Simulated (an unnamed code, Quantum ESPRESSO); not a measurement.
# TbAl (Pm-3m): electron-phonon coupling

How strong is the electron-phonon coupling in TbAl (Pm-3m)?

Main program and level: Quantum ESPRESSO 7.5; DFT PBEsol, scalar-relativistic, plane waves, PseudoDojo norm-conserving, 4f in core pseudopotentials.

This is a report of a sequence of runs, with most program output left out.

## Step 1: Set-up

Symmetry: Pm-3m, No. 221, cubic system. Conventional cell: a = 3.602 Å, b = 3.602 Å, c = 3.602 Å, α = 90.00°, β = 90.00°, γ = 90.00°. Nearest to Tb lie 8 Al at 3.12 Å. Al has 8 Tb at 3.12 Å nearest. Farther neighbours are not listed.

As a file:

```
CELL_PARAMETERS angstrom
3.60177 0.00000 0.00000
0.00000 3.60177 0.00000
0.00000 0.00000 3.60177
ATOMIC_POSITIONS crystal
Tb 0.50000 0.50000 0.50000
Al 0.00000 0.00000 0.00000
```

## Step 2: A probe with smearing

Before anything dear is run, a loose run with smearing shows whether this is a metal and how far the cell is from rest.

probe.in

```
&CONTROL
  calculation = 'scf'
  prefix      = 'x'
  outdir      = './tmp'
  pseudo_dir  = './pseudo'
  tprnfor     = .true.
  tstress     = .true.
  verbosity   = 'high'
/
&SYSTEM
  ibrav       = 1
  celldm(1)   = 6.80636075
  nat         = 2
  ntyp        = 2
  ecutwfc     = 42.0
  input_dft   = 'pbesol'
  occupations = 'smearing'
  smearing    = 'gaussian'
  degauss     = 0.01
/
&ELECTRONS
  conv_thr         = 1.0d-07
  mixing_beta      = 0.7
  electron_maxstep = 100
/
ATOMIC_SPECIES
 Tb    158.9254  Tb.upf
 Al     26.9815  Al.upf
ATOMIC_POSITIONS crystal
 Tb     0.500000000   0.500000000   0.500000000
 Al     0.000000000   0.000000000   0.000000000
K_POINTS automatic
 6 6 6 0 0 0
```

On the command line:

```
> OMP_NUM_THREADS=1 mpirun -n 4 pw.x -nk 4 -in probe.in > probe.out
```

It took 3 s on 4 MPI ranks of Arm Neoverse N1, shared host; 11 s of CPU time.

Read from the output:

| Property | Result |
| --- | --- |
| volume per atom | 23.36 Å³ |
| pressure | -2.530 GPa |
| gap on the k-mesh | 0 eV |

No gap opens on this mesh, so smearing is kept; the start stands at -2.5 GPa.

## Step 3: Relaxing the cell and atoms

Frequencies change by per cents with a per cent of volume, so the structure is first brought to rest at this level of theory.

relax.in

```
&CONTROL
  calculation   = 'vc-relax'
  prefix        = 'x'
  outdir        = './tmp'
  pseudo_dir    = './pseudo'
  tprnfor       = .true.
  tstress       = .true.
  forc_conv_thr = 2.0d-05
  etot_conv_thr = 1.0d-07
  nstep         = 40
/
&SYSTEM
  ibrav       = 1
  celldm(1)   = 6.80636075
  nat         = 2
  ntyp        = 2
  ecutwfc     = 42.0
  input_dft   = 'pbesol'
  occupations = 'smearing'
  smearing    = 'mp'
  degauss     = 0.02
/
&ELECTRONS
  conv_thr         = 1.0d-11
  mixing_beta      = 0.7
  electron_maxstep = 100
/
&IONS
/
&CELL
  press_conv_thr = 0.1
/
ATOMIC_SPECIES
 Tb    158.9254  Tb.upf
 Al     26.9815  Al.upf
ATOMIC_POSITIONS crystal
 Tb     0.500000000   0.500000000   0.500000000
 Al     0.000000000   0.000000000   0.000000000
K_POINTS automatic
 8 8 8 0 0 0
```

On the command line:

```
> OMP_NUM_THREADS=1 mpirun -n 4 pw.x -nk 4 -in relax.in > relax.out
```

The job ended after 22 s (4 MPI ranks).

Step by step:

| step | energy less that of the first step (eV) | largest force (eV/Å) | pressure (GPa) | volume (Å³) |
| --- | --- | --- | --- | --- |
| 1 | 0.0000 | 0.0000 | -2.49 | 46.72 |
| 2 | -0.0077 | 0.0000 | -1.66 | 46.13 |
| 3 | -0.0132 | 0.0000 | -0.34 | 45.26 |
| 4 | -0.0134 | 0.0000 | 0.01 | 45.04 |
| 5 | -0.0134 | 0.0000 | 0.00 | 45.05 |
| 6 | -0.0094 | 0.0000 | -0.13 | 45.05 |

| conventional cell, symmetrised | before | after | change |
| --- | --- | --- | --- |
| a (Å) | 3.602 | 3.558 | -1.2 % |
| b (Å) | 3.602 | 3.558 | -1.2 % |
| c (Å) | 3.602 | 3.558 | -1.2 % |
| volume (Å³/atom) | 23.36 | 22.52 | -3.6 % |

Final coordinates:

```
Tb Al
1.0
     3.55809    0.00000    0.00000
     0.00000    3.55809    0.00000
     0.00000    0.00000    3.55809
Tb Al
1 1
Direct
  0.50000 0.50000 0.50000
  0.00000 0.00000 0.00000
```

The last row of the table of steps is pw.x's closing run on a basis chosen anew for the final cell, so its energy can jump.

Numbers from this step:

```yaml
volume_per_atom: 22.52 Å³
pressure: -0.129 GPa
```

The volume changes by -3.6 % from the cell with which this run began.

## Step 4: Self-consistent run for the response

Perturbation theory inherits every error of the wavefunctions, so the threshold is set near the limit of the arithmetic. Smearing stays on, as the first look found no gap above 0.3 eV.

scf.in

```
&CONTROL
  calculation = 'scf'
  prefix      = 'x'
  outdir      = './tmp'
  pseudo_dir  = './pseudo'
  tprnfor     = .true.
  tstress     = .true.
/
&SYSTEM
  ibrav       = 1
  celldm(1)   = 6.72381651
  nat         = 2
  ntyp        = 2
  ecutwfc     = 42.0
  input_dft   = 'pbesol'
  occupations = 'smearing'
  smearing    = 'mp'
  degauss     = 0.02
/
&ELECTRONS
  conv_thr         = 1.0d-12
  mixing_beta      = 0.7
  electron_maxstep = 100
/
ATOMIC_SPECIES
 Tb    158.9254  Tb.upf
 Al     26.9815  Al.upf
ATOMIC_POSITIONS crystal
 Tb     0.500000000   0.500000000   0.500000000
 Al     0.000000000   0.000000000   0.000000000
K_POINTS automatic
 8 8 8 0 0 0
```

On the command line:

```
> OMP_NUM_THREADS=1 mpirun -n 4 pw.x -nk 4 -in scf.in > scf.out
```

The job ended after 5 s (4 MPI ranks; 19 s of CPU time).

The cell stands at -0.13 GPa, close enough for phonons.

## Step 5: Levels on a dense mesh

The coupling is a sum over pairs of states at the Fermi level and needs a much denser mesh than the density does.

scf_fit.in, as its differences from scf.in of step 4:

```diff
@@ -18,5 +18,6 @@
   degauss     = 0.02
+  la2F        = .true.
 /
 &ELECTRONS
-  conv_thr         = 1.0d-12
+  conv_thr         = 1.0d-10
   mixing_beta      = 0.7
@@ -31,2 +32,2 @@
 K_POINTS automatic
- 8 8 8 0 0 0
+ 16 16 16 0 0 0
```

On the command line:

```
> OMP_NUM_THREADS=1 mpirun -n 4 pw.x -nk 4 -in scf_fit.in > scf_fit.out
```

It took 16 s on 4 MPI ranks; 65 s of CPU time.

Numbers from this step:

```
pressure : -0.067 GPa
```

## Step 6: Ground state

The run on the dense mesh left its levels for the electron-phonon sums; ph.x needs the ground state on the coarse mesh, so pw.x runs once more in the same folder.

scf.in is that of step 4.

On the command line:

```
> OMP_NUM_THREADS=1 mpirun -n 4 pw.x -nk 4 -in scf.in > scf.out
```

The job ended after 4.8 s (4 MPI ranks; 19 s of CPU time).

Read from the output:

```yaml
pressure: -0.129 GPa
```

## Step 7: Phonons on a q mesh

Linear response treats each wavevector in the unit cell, with no supercell; the 2×2×2 mesh fixes the range of the force constants to be had. The change of the potential is kept for the electron-phonon matrix elements.

ph.in

```
phonons
&INPUTPH
  prefix          = 'x'
  outdir          = './tmp'
  fildyn          = 'x.dyn'
  tr2_ph          = 1.0d-18
  alpha_mix(1)    = 0.4
  nmix_ph         = 8
  ldisp           = .true.
  nq1             = 2
  nq2             = 2
  nq3             = 2
  electron_phonon = 'interpolated'
  fildvscf        = 'dvscf'
  el_ph_sigma     = 0.005
  el_ph_nsigma    = 10
/
```

On the command line:

```
> OMP_NUM_THREADS=1 mpirun -n 4 ph.x -nk 4 -in ph.in > ph.out
```

Wall time 5.9 min (4 MPI ranks); 20 min of CPU time.

Read from the output:

```
largest acoustic frequency at the zone centre before the sum rule  : -1.25 cm⁻¹
highest optical zone-centre mode (no LO-TO term)                   : 226.8 cm⁻¹
lowest optical zone-centre mode                                    : 226.8 cm⁻¹
lowest mode on the q mesh (acoustic ones at the zone centre apart) : 26.22 cm⁻¹
```

Frequencies (cm⁻¹) at each irreducible wavevector; negative means imaginary. Frequencies by wavevector:

```csv
q (fractions),star,mode 1,mode 2,mode 3,mode 4,mode 5,mode 6
0 0 0,1,-1.25,-1.25,-1.25,226.8,226.8,226.8
0 0 -0.5,3,87.14,87.14,130.5,225,225,228.8
0 -0.5 -0.5,3,26.22,26.22,72.09,242.3,262.4,262.4
-0.5 -0.5 -0.5,1,126.4,126.4,126.4,262.8,262.8,262.8
```

Couplings of single modes at a Gaussian broadening of 0.02 Ry, as ph.x prints them; it sets λ to zero for modes under 20 cm⁻¹. Mode couplings:

```
 q (fractions)  mode  frequency (cm⁻¹)       λ  linewidth γ (GHz)
      0 0 -0.5     1             87.14  0.1245               3.84
      0 0 -0.5     2             87.14  0.1245               3.84
      0 0 -0.5     3             130.5  0.0711               4.91
      0 0 -0.5     4               225  0.0317               6.51
      0 0 -0.5     5               225  0.0317               6.51
      0 0 -0.5     6             228.8  0.0235                  5
   0 -0.5 -0.5     1             26.22   2.123               5.92
   0 -0.5 -0.5     2             26.22   2.123               5.92
   0 -0.5 -0.5     3             72.09  0.0102               0.22
   0 -0.5 -0.5     4             242.3  0.0018               0.44
   0 -0.5 -0.5     5             262.4  0.0268               7.49
   0 -0.5 -0.5     6             262.4  0.0268               7.49
-0.5 -0.5 -0.5     1             126.4    0.04               2.59
-0.5 -0.5 -0.5     2             126.4    0.04               2.59
-0.5 -0.5 -0.5     3             126.4    0.04               2.59
-0.5 -0.5 -0.5     4             262.8  0.0717              20.11
-0.5 -0.5 -0.5     5             262.8  0.0719              20.15
-0.5 -0.5 -0.5     6             262.8  0.0716              20.06
```

Optical modes; normalised displacements of the dynamical-matrix file. Modes at Γ, with each element's share of the kinetic energy:

```
mode  frequency (cm⁻¹)  symmetry  Tb %  Al %
   1             226.8       T1u    15    85
   2             226.8       T1u    15    85
   3             226.8       T1u    15    85
```

Displacements in mode 2 (226.8 cm⁻¹), the largest set to 1:
```
Tb1  0.00  0.00 -0.17
Al2  0.00  0.00  1.00
```

The acoustic modes at Γ come out as far as 1.2 cm⁻¹ from zero, where they should vanish, a small numerical error.

## Step 8: Force constants in real space

The dynamical matrices of the mesh are Fourier-transformed to force constants in real space.

q2r.in

```
&INPUT
  fildyn = 'x.dyn'
  zasr   = 'crystal'
  flfrc  = 'x.fc'
  la2F   = .true.
/
```

On the command line:

```
> q2r.x < q2r.in > q2r.out
```

The job ended after 0.62 s (1 thread).

## Step 9: Dispersion

From the force constants any wavevector is cheap; points of the mesh come back as solved, but for the sum rule and, in polar crystals, the LO-TO term at Γ; the rest is interpolation.

matdyn.in

```
&INPUT
  asr              = 'crystal'
  flfrc            = 'x.fc'
  flfrq            = 'x.freq'
  flvec            = 'x.modes'
  q_in_band_form   = .true.
  q_in_cryst_coord = .true.
/
8
  0.0000000   0.0000000   0.0000000  12  ! GAMMA
  0.0000000   0.5000000   0.0000000  12  ! X
  0.5000000   0.5000000   0.0000000  12  ! M
  0.0000000   0.0000000   0.0000000  12  ! GAMMA
  0.5000000   0.5000000   0.5000000  12  ! R
  0.0000000   0.5000000   0.0000000   1  ! X
  0.5000000   0.5000000   0.5000000  12  ! R
  0.5000000   0.5000000   0.0000000   1  ! M
```

On the command line:

```
> matdyn.x -in matdyn.in > matdyn.out
```

Elapsed: 0.68 s, on 1 thread.

Read from the output:

| Quantity | Value |
| --- | --- |
| lowest frequency on the path | 0 cm⁻¹ |
| mean frequency | 160.4 cm⁻¹ |
| Debye temperature (second moment) | 337 K |
| logarithmic mean frequency | 134 cm⁻¹ |

Matdyn.x, sum rule crystal. The phonon branches at the labelled points (cm⁻¹):

```
    point  branch 1  branch 2  branch 3  branch 4  branch 5  branch 6
        Γ         0         0         0       227       227       227
  halfway        61        61        90       226       226       229
        X        87        87       130       225       225       229
  halfway        60        80        86       234       247       247
        M        26        26        72       242       262       262
  halfway        30        72       107       225       230       248
        Γ         0         0         0       227       227       227
  halfway        78        78        87       241       244       244
        R       126       126       126       263       263       263
  halfway        59        91       107       240       254       258
        X        87        87       130       225       225       229
jump to R       126       126       126       263       263       263
  halfway        92        92       103       253       262       262
        M        26        26        72       242       262       262
```

Lowest modes at the softest wavevector of the mesh; phase exp(i q.(R + tau)). Modes at q = (0.500, 0.500, 0.000), with each element's share of the kinetic energy:

```csv
mode,frequency (cm⁻¹),Tb %,Al %
1,26.2,76,24
2,26.2,76,24
3,72.1,100,0
4,242.3,0,100
5,262.3,24,76
6,262.3,24,76
```

Displacements in mode 2 (26.2 cm⁻¹), the largest set to 1, in the home cell:
```
Tb1 -0.73 -0.70  0.00
Al2 -0.96 -1.00  0.00
```

Displacements in mode 5 (262.3 cm⁻¹), the largest set to 1, in the home cell:
```
Tb1 -0.23 -0.08  0.00
Al2  0.35  1.00  0.00
```

Force constants by pair (phonopy on the run's constants); pairs near half the supercell's span include their periodic images. Pair force constants, by row:

```csv
atom,neighbour,distance (Å),third of the trace (eV/Å²),along the pair's line (eV/Å²)
Tb1,itself,0,6.944,–
Tb1,Al,3.081,-0.5456,-2.3
Tb1,Tb,3.558,-0.7962,-2.874
Tb1,Tb,5.032,-0.0311,0.0889
Tb1,Tb,6.163,-0.0975,-0.0975
Al2,itself,0,5.336,–
Al2,Tb,3.081,-0.5456,-2.3
Al2,Al,3.558,-0.352,-0.2762
Al2,Al,5.032,0.0907,0.0241
Al2,Al,6.163,-0.1879,-0.1879
```

Harmonic mean-square displacement, third of the trace. Mean-square displacements:

```
T (K)  Tb1 U_eq (Å²)  Al2 U_eq (Å²)
    0        0.00141        0.00334
  100        0.00352        0.00546
  300        0.00992        0.01304
  600        0.01972        0.02534
```

Mode patterns, pair constants, displacements and means over the zone were worked out by phonopy from the force constants of q2r.x.

All branches are real along the path.

## Step 10: Density of states

Sums over the zone need many more wavevectors than were solved, so the interpolation is sampled on a dense mesh.

matdyn.in

```
&INPUT
  asr    = 'crystal'
  flfrc  = 'x.fc'
  dos    = .true.
  fldos  = 'x.dos'
  nk1    = 13
  nk2    = 13
  nk3    = 13
  deltaE = 1.0
  la2F   = .true.
/
```

On the command line:

```
> matdyn.x -in matdyn.in > matdyn.out
```

Wall time 40 s (1 thread).

Numbers from this step:

* share of modes beyond 3i cm⁻¹ on the dense interpolated mesh: 0
* zero-point energy per atom: 29.84 meV
* heat capacity at 300 K: 23.46 J/(mol atoms K)
* vibrational entropy at 300 K: 36.69 J/(mol atoms K)

The phonon density of states has structure finer than the step of the table below, so its rows give means over 10 cm⁻¹, whole bins alone (the curve runs from 0 to 264 cm⁻¹). Peaks (cm⁻¹: height): total 54.0: 0.0440, 76.0: 0.0672, 97.0: 0.0589, 228.0: 0.0878, 262.0: 0.108; Al 228.0: 0.0831, 262.0: 0.101; Tb 54.0: 0.0377, 76.0: 0.0629, 97.0: 0.0551, 260.0: 0.0130.

Tetrahedra. The phonon density of states by wavenumber; means over each step; values in 1/cm⁻¹/cell:

| wavenumber (cm⁻¹) | total | Al | Tb |
| --- | --- | --- | --- |
| 10 | 2.3e-4 | 3.4e-5 | 1.9e-4 |
| 20 | 0.00141 | 2.0e-4 | 0.00121 |
| 30 | 0.00689 | 0.00116 | 0.00573 |
| 40 | 0.0185 | 0.00330 | 0.0152 |
| 50 | 0.0304 | 0.00473 | 0.0257 |
| 60 | 0.0320 | 0.00426 | 0.0277 |
| 70 | 0.0338 | 0.00345 | 0.0304 |
| 80 | 0.0520 | 0.00344 | 0.0485 |
| 90 | 0.0422 | 0.00319 | 0.0390 |
| 100 | 0.0481 | 0.00269 | 0.0454 |
| 110 | 0.0255 | 0.00107 | 0.0244 |
| 120 | 0.00938 | 2.6e-4 | 0.00912 |
| 130 | 3.3e-4 | 7.5e-6 | 3.3e-4 |
| 140 | 0 | 0 | 0 |
| 150 | 0 | 0 | 0 |
| 160 | 0 | 0 | 0 |
| 170 | 0 | 0 | 0 |
| 180 | 0 | 0 | 0 |
| 190 | 0 | 0 | 0 |
| 200 | 0 | 0 | 0 |
| 210 | 0 | 0 | 0 |
| 220 | 0.0168 | 0.0163 | 4.7e-4 |
| 230 | 0.0765 | 0.0727 | 0.00383 |
| 240 | 0.0770 | 0.0713 | 0.00579 |
| 250 | 0.0662 | 0.0576 | 0.00863 |

Harmonic thermodynamic functions per atom, summed over the density of states scaled to three modes an atom; melting is ignored. Thermodynamic functions:

```
T (K)  F_vib (meV/atom)  S (J/mol-atom/K)  C_V (J/mol-atom/K)
    0             29.84                 0                   0
   50             28.88              5.53                8.86
  100             23.76             14.09               16.09
  200              1.77             27.47               21.85
  300            -31.75             36.69               23.46
  400            -73.48             43.54               24.09
  500            -121.5             48.95               24.39
  600            -174.6             53.41               24.56
  700              -232             57.21               24.66
  800              -293             60.51               24.72
  900            -357.3             63.42               24.77
 1000            -424.4             66.03                24.8
```

At 300 K the heat capacity has reached 94 % of the Dulong-Petit value.

(Part 1 of 2 ends here.)

[Host names and launcher messages were left out of these logs when they were recorded.]

[Logs are printed without paths, hosts, clocks, repeated set-up lines and the standing remarks that a program may print on its own settings, such as how far it seeks lower states.]

[Hosts, paths, dates, database ids (printed as entryN), source tags and the programs' standing remarks are cut or masked in the printed files.]
